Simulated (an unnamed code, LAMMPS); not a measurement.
# Charge trapping in a frame of aqueous Cd2+ and SO4 2-, 1.1 mol of salt per kg of water from 280 K (327 atoms), part 2 of 3

Aim: add and remove one electron in a frame of aqueous Cd2+ and SO4 2-, 1.1 mol of salt per kg of water from 280 K (327 atoms), with atoms held and relaxed, and read trapping energy and localisation.

unnamed code; Kohn-Sham DFT, PBEsol, PAW (set soft_2), plane waves.

The cell: 113 O, 2 S, 210 H and 2 Cd. The network of contacts between molecules at the start is that of the classical potential that made the cell. Sampling is at Γ alone, for a cell whose shortest periodic width is 15 Å. The liquid is relaxed first.

So far. Step 2 (Single point at the start): The r.m.s. force at the start is 0.67 eV/Å. Step 3 (Relaxation): The relaxation converged after 60 steps, 25.3 eV below its start, with a largest force component of 0.053 eV/Å.

### 4. Single point at the relaxed geometry

One more single point at the end of the walk gives the fuller output and checks the residual forces.

input.yaml

```yaml
crystal:
  lattice:
    - [14.66679, 0.0, 0.0]
    - [0.0, 14.66679, 0.0]
    - [0.0, 0.0, 14.66679]
  atoms:
    - { symbol: O, position: [0.33035, 0.91469, 0.31882] }
    - { symbol: S, position: [0.26412, 0.87495, 0.25431] }
    - { symbol: O, position: [0.17368, 0.92005, 0.2615] }
    - { symbol: O, position: [0.2513, 0.77408, 0.28082] }
    - { symbol: O, position: [0.30013, 0.87803, 0.15968] }
    - { symbol: O, position: [0.21525, 0.48152, 0.86196] }
    [... 315 atom lines left out ...]
    - { symbol: H, position: [0.68396, 0.36012, 0.88657] }
    - { symbol: O, position: [0.28848, 0.50233, 0.13406] }
    - { symbol: H, position: [0.32035, 0.50896, 0.07514] }
    - { symbol: H, position: [0.33318, 0.50066, 0.18835] }
    - { symbol: Cd, position: [0.47036, 0.44612, 0.71459] }
    - { symbol: Cd, position: [0.27895, 0.84474, 0.97401] }
kpoints:
  mp_grid: { grid: [1, 1, 1] }
hamiltonian:
  xc: pbesol
scf:
  occupations: { method: fixed }
output:
  forces: true
  stress: true
  populations: true
  dos:
    method: { smearing: { sigma: 0.1 } }
    de: 0.1
    projected: { site_lists: { Cd: [Cd], H: [H], O: [O], S: [S] } }
  eigenvalues: true
  write_density: true
  write_potential: true
  volumetric_format: npy
  elf: true
```

The run is started by

```
> dft run input.yaml --threads 4 --pin off --max-ram 15872MiB --backend cpu --events-out ev --progress --plain --runs-dir out
```

Numbers of over 12 decimals in the logs are rounded to 6 here.

The program printed:

```text
[...]
Crystal: 327 atoms, lattice volume = 3155.043 Å³
Basis set: ecut = 420 eV, 61565 PW (Γ), exchange–correlation on 200×200×200 points (8 copies of the dense FFT grid, shifted against one another)
Bands: 797, of which v1, the nominal top of the filled ones, is band 470 counted from 1 (469 counted from 0)
Symmetry: 1 space group operations
[...]
k-points: 1
[...]
SCF iter   1: F=—  HF=-84865.198908 eV  |F-HF|=—  |Δ(HF+E_count)|=         —  Δρ=6.59e-3  dr2=1.06e0  ethr=1.77e-3  ⟨swp⟩=4.0  Hψ=3001  notcnv=0  defer=325
[...]
SCF iter  10: F=-84864.813520 eV  HF=-84864.813520 eV  |F-HF|=1.69e-8  |Δ(HF+E_count)|=   1.45e-7  Δρ=1.57e-6  dr2=6.70e-8  ethr=1.06e-11  ⟨swp⟩=22.0  Hψ=7967  notcnv=0
SCF 1 converged in 10 iterations: F = -84864.813520 eV  dr2 = 6.70e-8
[...]
WARN: The input density's exchange-correlation potential varies sharply where the density is thin. Do not read a vacuum level from v_tot or v_xc, or from such a field of the output density. On a cell that repeats whose density bears no net charge and no dipole along the vacuum's axis use v_es (v_loc + v_h of the components); [...]
SCF converged after 10 iterations
Free energy (F): -84864.813520 eV
[...]
Internal energy: -84864.813520 eV  (E = F + TS)
E sigma→0 (E₀):  -84864.813520 eV
Fermi energy:    -1.818358 eV
[...]
--- Forces (eV/Å), atoms counted from 1 ---
  atom   1  O      0.00813156     0.00735156     0.02188497
  atom   2  S     -0.01080201    -0.00180090    -0.03859951
  atom   3  O      0.00127732     0.00720348    -0.00863839
  atom   4  O      0.00731372    -0.01357372     0.00741098
  atom   5  O      0.00224701     0.00110264     0.01080611
  atom   6  O     -0.00997461    -0.00307070    -0.01886837
  atom   7  S      0.03614670    -0.04205717     0.00441661
  atom   8  O     -0.02438248    -0.00992753     0.02591332
  atom   9  O      0.00629913     0.00859287    -0.03056334
  atom  10  O     -0.02271188     0.02241736     0.01519362
  atom  11  O      0.00542296     0.00234948     0.00967533
  atom  12  H     -0.00321928     0.00201797    -0.00535421
  atom  13  H     -0.00218619    -0.00057080    -0.00409409
  atom  14  O      0.00022493     0.00222161     0.00322027
[...]
atom 326  Cd     0.00919036     0.00630741    -0.00713127
  atom 327  Cd     0.00264479     0.00124791    -0.00175945
  max |Σ_I F_I| component: 4.96e-5 eV/Å
--- Stress (GPa, compression-positive) ---
       -0.368434       0.132727       0.049074
        0.132727      -0.263951      -0.080966
        0.049074      -0.080966      -0.495659
  P = ⅓ Tr σ = -0.3760 GPa (-3.760 kbar)
--- Band table (eV) ---
[...]
--- Löwdin populations: 327 sites ---
  site symbol       q [e]
     0      O      6.7848
     1      S      3.5553
     2      O      6.7801
[...]
326     Cd     18.5022
  spilling = 0.010536 (of n_electrons = 940.000000)
```

It took 80 s on 4 threads of AMD EPYC 9R14 (Zen 4), shared host; peak memory 5.9 GiB; 5.1 min of CPU time.

The program notes that the exchange-correlation potential is rough where the density is thin.

Read from the output:

```
free energy                                      : -84864.8135 eV
free energy per atom                             : -259.5254 eV/atom
SCF cycles                                       : 10
pressure                                         : -0.376 GPa
r.m.s. force component                           : 0.00667 eV/Å
longest force                                    : 0.06468 eV/Å
Fermi energy                                     : -1.818 eV
gap (highest filled to lowest empty level) : 4.559 eV
spilling of the projection                       : 0.01054
```

Löwdin charges by element and coordination (they lack the spilled electrons, 0.030 e an atom on average):

```tsv
element	coordination	atoms	mean charge (e)	spread	least	most
Cd	all	2	1.49	0.0031	1.49	1.50
H	all	210	0.382	0.0095	0.360	0.421
O	all	113	-0.692	0.0358	-0.825	-0.646
O	1	7	-0.777	0.0141	-0.805	-0.761
O	2	97	-0.680	0.0205	-0.825	-0.646
O	3	9	-0.755	0.0152	-0.775	-0.730
S	all	2	2.45	0.0043	2.44	2.45
```

Density of states as counts of states in windows of 1 eV (from the Fermi level), total and the larger projections:

```tsv
from (eV)	to (eV)	total	O p	H s
-10	-9	1.0	0.5	0.1
-9	-8	3.0	1.3	0.3
-8	-7	49.3	33.7	13.9
-7	-6	157.4	105.9	42.2
-6	-5	36.4	18.3	4.7
-5	-4	57.4	42.6	6.6
-4	-3	69.3	55.5	5.4
-3	-2	84.4	73.5	3.2
-2	-1	130.2	126.3	0.9
-1	0	108.9	106.8	0.4
0	1	0.6	0.6	0.0
1	4	0.0	0.0	0.0
4	5	2.0	0.1	1.0
```

With fixed occupations the program's Fermi level is the highest filled level; weight inside the gap is the broadening of levels at its edges.

Between -26 and -10 eV lie 226 more states.

The levels nearest the highest filled one (over half full), pooled over k-points and spins:

```tsv
level less the highest filled one (eV)	occupation
-0.298	2
-0.283	2
-0.183	2
-0.166	2
-0.0787	2
0	2
4.56	0
5.19	0
5.39	0
5.60	0
5.72	0
5.77	0
```

ELF in the bc plane at fractional x = 0.152, with atoms of H and O within 0.2 Å of it. It is the smooth field of the valence electrons, not physical close to the nuclei.

Ten even steps from '0' (0.00 × 1e-1) to '9' (9.45 × 1e-1), each cell a mean:
```
541267775200000001478510000014787652001345
212797686200000000123210000001232100000011
002677896100000000234431000000000001100000
000135773343100000355522432100000135531000
000000137876410000012128986520000123431000
210000157789822444200015777622335873110001
100000013456426776310001355227777884000001
110000000000036789721210000015788862000001
764100000000011355325542000001344421000367
688501332100000000135431000000015985321597
789615775310000000011110000000026876895388
444126765200000000000012210000016877884035
000012221000000000001355432000112355310000
000000000001100000112687432024554200000000
000000000011100000111343210036776300000000
000000000011100000110000000024798400023321
310000014677410000000000000000232100488886
410000257768740000000000000000001001688787
100000488768961000000000013543100001477764
100000145456632442000111126886300000011222
100000000000258874100011126887300000000122
100000000000357896100000002443443320000122
520000000000125774111000000015887874000488
631001210000000111344310000015765895001688
```
Columns run along b (14.7 Å), rows up along c (14.7 Å). Atoms in or near the plane, at fractional coordinates: H at (0.38, 0.07), O at (0.13, 0.92), H at (0.16, 0.86), O at (0.99, 0.59), H at (0.05, 0.56), O at (0.82, 0.53), H at (0.79, 0.59), H at (0.89, 0.54), H at (0.52, 0.42), H at (0.28, 0.75), H at (0.74, 0.34), H at (0.96, 0.04), O at (0.76, 0.01), H at (0.56, 0.80) and more.

Electrostatic potential energy in the bc plane at fractional x = 0.152, with atoms of H and O within 0.2 Å of it. With pseudopotentials it is smooth inside the atoms' cores, unlike the true potential.

Values in eV, 13 rows by 16 columns, each cell a mean:
```
  0  -4 -16   2   4   4   4  -8   1   4   4   0  -5   4   4   3
  5   0 -20  -1   4   5   5   3   2   2   4   4   5   5   5   5
  5   5   3  -4  -6   3   3   4  -2 -13   2   3   1   1   4   5
  5   5   5   3  -9  -1  -5   2   3   2   1  -9 -19  -4   4   4
 -3   4   5   4   5   3  -8  -1   4   4   4   2  -5   1   4  -2
-21  -5   1   3   4   5   4   4   4   4   5   4 -12 -19 -10 -11
  3   3   2   3   4   5   5   4   2   4   4   4  -2 -10  -1   4
  5   5   5   4   4   5   5   3 -12   1   3   0  -1   4   4   4
  5   5   5   4   3   4   5   5   4   4   4  -4  -8   4   3   3
  5   5   2 -16 -16   4   5   5   5   5   4   4   4   4 -15 -10
  4   4   2  -4 -11   0   4   5   5   2  -4   2   4   5   3   0
  4   5   4   4   4  -9  -9   3   4   3  -1  -2   4   5   4   1
  0   4   4   4   4   1  -2   2   3   4   4 -11 -22   4   3 -15
```
Columns run along b (14.7 Å; values clipped at the 3rd and 97th percentile), rows up along c (14.7 Å). Atoms in or near the plane, at fractional coordinates: H at (0.38, 0.07), O at (0.13, 0.92), H at (0.16, 0.86), O at (0.99, 0.59), H at (0.05, 0.56), O at (0.82, 0.53), H at (0.79, 0.59), H at (0.89, 0.54), H at (0.52, 0.42), H at (0.28, 0.75), H at (0.74, 0.34), H at (0.96, 0.04), O at (0.76, 0.01), H at (0.56, 0.80) and more.

Filled and empty levels are parted by 4.56 eV (at Γ alone); a semilocal functional tends to put such gaps too low. In a disordered cell it changes from sample to sample and from frame to frame. Mean Löwdin charges: Cd +1.49, H +0.38, O -0.69, S +2.45 e (they miss 1.1 % of the electrons, so they add up to more than the cell's charge). The largest share in the top eV of filled states is O p (99 % of the projected weight), and in the lowest eV of empty states H s (42 % of the projected weight).

### 5. An extra electron, atoms held

The electron count changes by one with the atoms held: a vertical process, on a uniform background, with spin and a narrow Fermi–Dirac smearing. Its energy against the neutral cell hangs on the program's zero of potential.

input.yaml

```yaml
crystal:
  lattice:
    - [14.66679, 0.0, 0.0]
    - [0.0, 14.66679, 0.0]
    - [0.0, 0.0, 14.66679]
  atoms:
    [... the 327 atom lines of step 4 ...]
total_charge: -1
kpoints:
  mp_grid: { grid: [1, 1, 1] }
hamiltonian:
  xc: pbesol
scf:
  occupations: { method: fermi_dirac, width: 0.01 }
  lower_state_search: "off"
output:
  forces: true
  stress: true
  populations: true
  dos:
    method: { smearing: { sigma: 0.15 } }
    de: 0.1
    projected: { site_lists: { Cd: [Cd], H: [H], O: [O], S: [S] } }
  eigenvalues: true
  write_density: true
  write_potential: true
  volumetric_format: npy
magnetization:
  spin_polarized: true
  initial_magnetization: 1
```

The program printed:

```text
[...]
Crystal: 327 atoms, lattice volume = 3155.043 Å³
Basis set: ecut = 420 eV, 61565 PW (Γ), exchange–correlation on 200×200×200 points (8 copies of the dense FFT grid, shifted against one another)
Bands: 798, of which v1, the nominal top of the filled ones, is band 471 counted from 1 (470 counted from 0)
Symmetry: 1 space group operations
[...]
k-points: 1
[... 12 lines on functional and potentials left out ...]
Starting moments: Σ|m| = 1 μB on 327 of 327 sites
[...]
SCF iter   1: F=—  HF=-84983.586529 eV  |F-HF|=—  |Δ(HF+E_count)|=         —  Δρ=5.59e-2 (↑5.52e-2 ↓5.59e-2)  dr2=4.54e2  dr2_m=5.17e-1  M=1.000 μB ∫|m|=1.046 μB  β_m=1.00  ethr=3.10e-3  ⟨swp⟩=6.0  Hψ=7540  notcnv=0  defer=483
[...]
spin=Collinear: Resta preconditioning applied to the charge; magnetization (m = ρ↑ − ρ↓) channel mixes plain (no charge-response kernel on spin).
SCF iter   2: F=—  HF=-84886.901553 eV  |F-HF|=—  |Δ(HF+E_count)|=         —  Δρ=2.88e-2 (↑2.73e-2 ↓2.88e-2)  dr2=9.01e1  dr2_m=4.43e-1  M=0.608 μB ∫|m|=1.092 μB  β_m=0.30  ethr=3.10e-3  ⟨swp⟩=3.0  Hψ=3159  notcnv=0  defer=638
[...]
SCF iter   7: F=—  HF=-84862.026530 eV  |F-HF|=—  |Δ(HF+E_count)|=   7.24e-2  Δρ=1.05e-3 (↑1.05e-3 ↓9.73e-4)  dr2=3.49e-2  dr2_m=1.81e-2  M=0.189 μB ∫|m|=0.234 μB  β_m=0.30  ethr=1.55e-5  ⟨swp⟩=4.0  Hψ=1803  notcnv=0  defer=638
[...]
spin-set hold released at iteration 7 (site moments contracting): the magnetisation degrees of freedom join the quasi-Newton model from the next iteration; the mixer history was flushed
SCF iter   8: F=—  HF=-84862.047507 eV  |F-HF|=—  |Δ(HF+E_count)|=   2.10e-2  Δρ=7.58e-4 (↑7.58e-4 ↓7.24e-4)  dr2=1.85e-2  dr2_m=9.87e-3  M=0.160 μB ∫|m|=0.197 μB  β_m=0.65  ethr=3.71e-6  ⟨swp⟩=3.0  Hψ=1327  notcnv=0  defer=638
[...]
SCF iter  16: F=-84862.080756 eV  HF=-84862.080756 eV  |F-HF|=1.60e-9  |Δ(HF+E_count)|=   2.63e-8  Δρ=2.23e-7 (↑2.19e-7 ↓2.23e-7)  dr2=3.32e-9  dr2_m=5.85e-10  M=0.000 μB ∫|m|=0.000 μB  ethr=1.78e-12  ⟨swp⟩=5.5  Hψ=7474  notcnv=0
WARN: the starting moments were not kept: the SCF closed with an absolute magnetisation of 3.2e-4 μB, where they sum to 1 μB in size (327 sites). That is at most 0.1 of that sum. Measured as dr2_m measures the in/out step, that magnetisation stands 2.5e-10 eV from none, [...]
SCF 1 converged in 16 iterations: F = -84862.080756 eV  dr2 = 3.32e-9
[...]
SCF converged after 16 iterations
Magnetization: 0.0003 μB (470.5001 up, 470.4999 down)
Absolute magnetization: 0.0003 μB (∫|ρ↑−ρ↓|, with the PAW one-centre terms)
[...]
Per-site moments (μB) at R_I (Å): [(-1.301417502392203e-6, 0.608841), (5.71455647592988e-7, 0.608841), (-1.7233748156839748e-7, 0.612972), (7.84069955443798e-8, 0.635742), (-2.0929561570932636e-7, 0.612851), [...]
Free energy (F): -84862.080756 eV
[...]
Internal energy: -84862.066893 eV  (E = F + TS)
E sigma→0 (E₀):  -84862.073825 eV
Entropy (-TS):   -0.013863 eV (-0.042 meV/atom)
Fermi energy:    2.745775 eV
[...]
--- Forces (eV/Å), atoms counted from 1 ---
  atom   1  O      0.05557735     0.04408010     0.10025680
  atom   2  S     -0.01114454    -0.00684094    -0.13895133
  atom   3  O     -0.02826041     0.02503128     0.02701207
  atom   4  O      0.00934295    -0.03953476     0.04263401
  atom   5  O      0.01405600     0.01386099     0.06083766
  atom   6  O     -0.10031126    -0.02569364    -0.02477047
  atom   7  S      0.05855648    -0.06763841    -0.00521680
  atom   8  O     -0.04478389    -0.05555489     0.06930018
  atom   9  O      0.02569639     0.02452391     0.04465474
  atom  10  O     -0.02602017     0.04470273    -0.00028094
  atom  11  O     -0.01850876    -0.00477243    -0.00932892
  atom  12  H     -0.00738395     0.00276564     0.00156829
  atom  13  H      0.00167873     0.00374809     0.00868325
  atom  14  O      0.01524375     0.01709379    -0.00326071
[...]
atom 326  Cd     0.02185320    -0.00012284     0.03730488
  atom 327  Cd    -0.02341656    -0.05058439    -0.01060474
  max |Σ_I F_I| component: 2.59e-5 eV/Å
--- Stress (GPa, compression-positive) ---
       -0.233852       0.135370       0.058043
        0.135370      -0.137261      -0.074584
        0.058043      -0.074584      -0.368856
  P = ⅓ Tr σ = -0.2467 GPa (-2.467 kbar)
--- Band table (eV) ---
[...]
--- Löwdin populations: 327 sites ---
  site symbol       q [e]    m [muB]
     0      O      6.7878    -0.0000
     1      S      3.5586     0.0000
     2      O      6.7815    -0.0000
[...]
326     Cd     18.5530     0.0000
  spilling = 0.010611 (of n_electrons = 941.000000)
```

It took 3.6 min on 4 threads; peak memory 10 GiB.

The program notes that starting moments were not kept.

An extra electron, atoms held: the energy stands 2.73 eV above that of the reference. An odd electron should give 1 μB; this run ended with the carrier shared between both spins.

The levels nearest the highest filled one (over half full), pooled over k-points and spins:

```tsv
level less the highest filled one (eV)	occupation
-4.55	1
-4.55	1
0	0.5
0	0.5
0.690	0
0.690	0
0.859	0
0.859	0
```

### 6. An extra electron, atoms relaxed

The atoms now respond to the charge; the energy gained comes from screening by the atoms, from trapping if the charge localises, and from any strain left in the reference.

input.yaml, the sections that differ from step 5:

```yaml
output:
  forces: true
relax:
  f_tol: 0.05
  max_steps: 90
# crystal, total_charge, kpoints, hamiltonian, scf, magnetization: as in step 5
```

The program printed:

```text
[...]
Crystal: 327 atoms, lattice volume = 3155.043 Å³
Basis set: ecut = 420 eV, 61565 PW (Γ), exchange–correlation on 200×200×200 points (8 copies of the dense FFT grid, shifted against one another)
Bands: 798, of which v1, the nominal top of the filled ones, is band 471 counted from 1 (470 counted from 0)
Symmetry: 1 space group operations
[...]
k-points: 1
[...]
Starting moments: Σ|m| = 1 μB on 327 of 327 sites
[...]
SCF iter   1: F=—  HF=-84983.586527 eV  |F-HF|=—  |Δ(HF+E_count)|=         —  Δρ=5.59e-2 (↑5.52e-2 ↓5.59e-2)  dr2=4.54e2  dr2_m=5.17e-1  M=1.000 μB ∫|m|=1.046 μB  β_m=1.00  ethr=3.10e-3  ⟨swp⟩=6.0  Hψ=7540  notcnv=0  defer=483
[...]
SCF iter   2: F=—  HF=-84886.901561 eV  |F-HF|=—  |Δ(HF+E_count)|=         —  Δρ=2.88e-2 (↑2.73e-2 ↓2.88e-2)  dr2=9.01e1  dr2_m=4.43e-1  M=0.608 μB ∫|m|=1.092 μB  β_m=0.30  ethr=3.10e-3  ⟨swp⟩=3.0  Hψ=3159  notcnv=0  defer=638
[...]
SCF iter   7: F=—  HF=-84862.026547 eV  |F-HF|=—  |Δ(HF+E_count)|=   7.24e-2  Δρ=1.05e-3 (↑1.05e-3 ↓9.73e-4)  dr2=3.49e-2  dr2_m=1.81e-2  M=0.189 μB ∫|m|=0.234 μB  β_m=0.30  ethr=1.55e-5  ⟨swp⟩=4.0  Hψ=1803  notcnv=0  defer=638
[...]
SCF iter  12: F=-84862.080751 eV  HF=-84862.080748 eV  |F-HF|=3.69e-6  |Δ(HF+E_count)|=   5.82e-5  Δρ=8.62e-6 (↑8.25e-6 ↓8.62e-6)  dr2=6.78e-6  dr2_m=4.35e-7  M=0.006 μB ∫|m|=0.008 μB  ethr=2.96e-9  ⟨swp⟩=3.0  Hψ=3470  notcnv=0
[...]
SCF 1 converged in 12 iterations: F = -84862.080751 eV  dr2 = 6.78e-6
[...]
relax step   1: F+E_penalty+E_count = -84862.08075133 eV  Δ(F+E_penalty+E_count) = +0.000e0 eV  max|allowed force component| = 1.398e-1 eV/Å  Δτ_max = 0.0000 Å  (12 SCF iters, dr2 threshold 6.25e-5 eV, accepted)
[...]
relax step   2: F+E_penalty+E_count = -84862.10178950 eV  Δ(F+E_penalty+E_count) = -2.104e-2 eV  max|allowed force component| = 1.237e-1 eV/Å  Δτ_max = 0.0679 Å  (10 SCF iters, accepted)
[...]
relax step   3: F+E_penalty+E_count = -84862.11165211 eV  Δ(F+E_penalty+E_count) = -9.863e-3 eV  max|allowed force component| = 1.481e-1 eV/Å  Δτ_max = 0.0378 Å  (9 SCF iters, accepted)
[...]
relax step   4: F+E_penalty+E_count = -84862.11600787 eV  Δ(F+E_penalty+E_count) = -4.356e-3 eV  max|allowed force component| = 6.459e-2 eV/Å  Δτ_max = 0.0174 Å  (6 SCF iters, dr2 threshold 1.72e-5 eV, accepted)
[...]
relax step   5: F+E_penalty+E_count = -84862.11857639 eV  Δ(F+E_penalty+E_count) = -2.569e-3 eV  max|allowed force component| = 4.224e-2 eV/Å  Δτ_max = 0.0222 Å  (8 SCF iters, accepted)
SCF converged after 8 iterations
Magnetization: -0.0000 μB (470.5000 up, 470.5000 down)
Absolute magnetization: 0.0000 μB (∫|ρ↑−ρ↓|, with the PAW one-centre terms)
[...]
Per-site moments (μB) at R_I (Å): [(-1.55774377351109e-8, 0.609937), (-1.7762995354510298e-8, 0.609937), (-5.1584417220626656e-8, 0.613427), (-2.272907434587291e-8, 0.636409), (-1.5080068402597766e-8, 0.612025), [...]
Free energy (F): -84862.118576 eV
[...]
Internal energy: -84862.104713 eV  (E = F + TS)
E sigma→0 (E₀):  -84862.111645 eV
Entropy (-TS):   -0.013863 eV (-0.042 meV/atom)
Fermi energy:    2.679375 eV
[...]
Σ components = -84862.118576   (vs F -84862.118576, Δ=0.00e0)
--- Forces (eV/Å), atoms counted from 1 ---
  atom   1  O     -0.01202153    -0.00836594     0.01219472
  atom   2  S      0.02743824    -0.00169685    -0.04224394
  atom   3  O      0.00260615     0.00151840     0.00634276
  atom   4  O      0.00301164     0.00746573     0.00441642
[...]
atom 327  Cd     0.00075720     0.00260031    -0.01506631
  max |Σ_I F_I| component: 3.34e-5 eV/Å
--- Relaxed structure (5 steps of the walk, 5 accepted, 0 SCFs on fresh bases) ---
  F+E_penalty+E_count = -84862.11857639 eV   max|allowed force component| = 4.224e-2 eV/Å
  atoms:
    - { symbol: O, position: [0.330227, 0.915123, 0.323092] }
    - { symbol: S, position: [0.264436, 0.876427, 0.257228] }
    - { symbol: O, position: [0.174042, 0.921818, 0.264223] }
    - { symbol: O, position: [0.251082, 0.775189, 0.282478] }
[...]
- { symbol: Cd, position: [0.277881, 0.843344, 0.971338788732] }
```

It took 6.3 min on 4 threads; peak memory 10 GiB.

The relaxation converged after 5 steps, 0.0378 eV below its start, with a largest force component of 0.042 eV/Å.

An extra electron, atoms relaxed: the energy stands 2.69 eV above that of the reference. An odd electron should give 1 μB; this run ended with the carrier shared between both spins.

[end of part 2 of 3]

[Logs are printed without paths, hosts, clocks, repeated set-up lines and the standing remarks that a program may print on its own settings, such as how far it seeks lower states.]

[Hosts, paths, dates, database ids (printed as entryN), source tags and the programs' standing remarks are cut or masked in the printed files.]
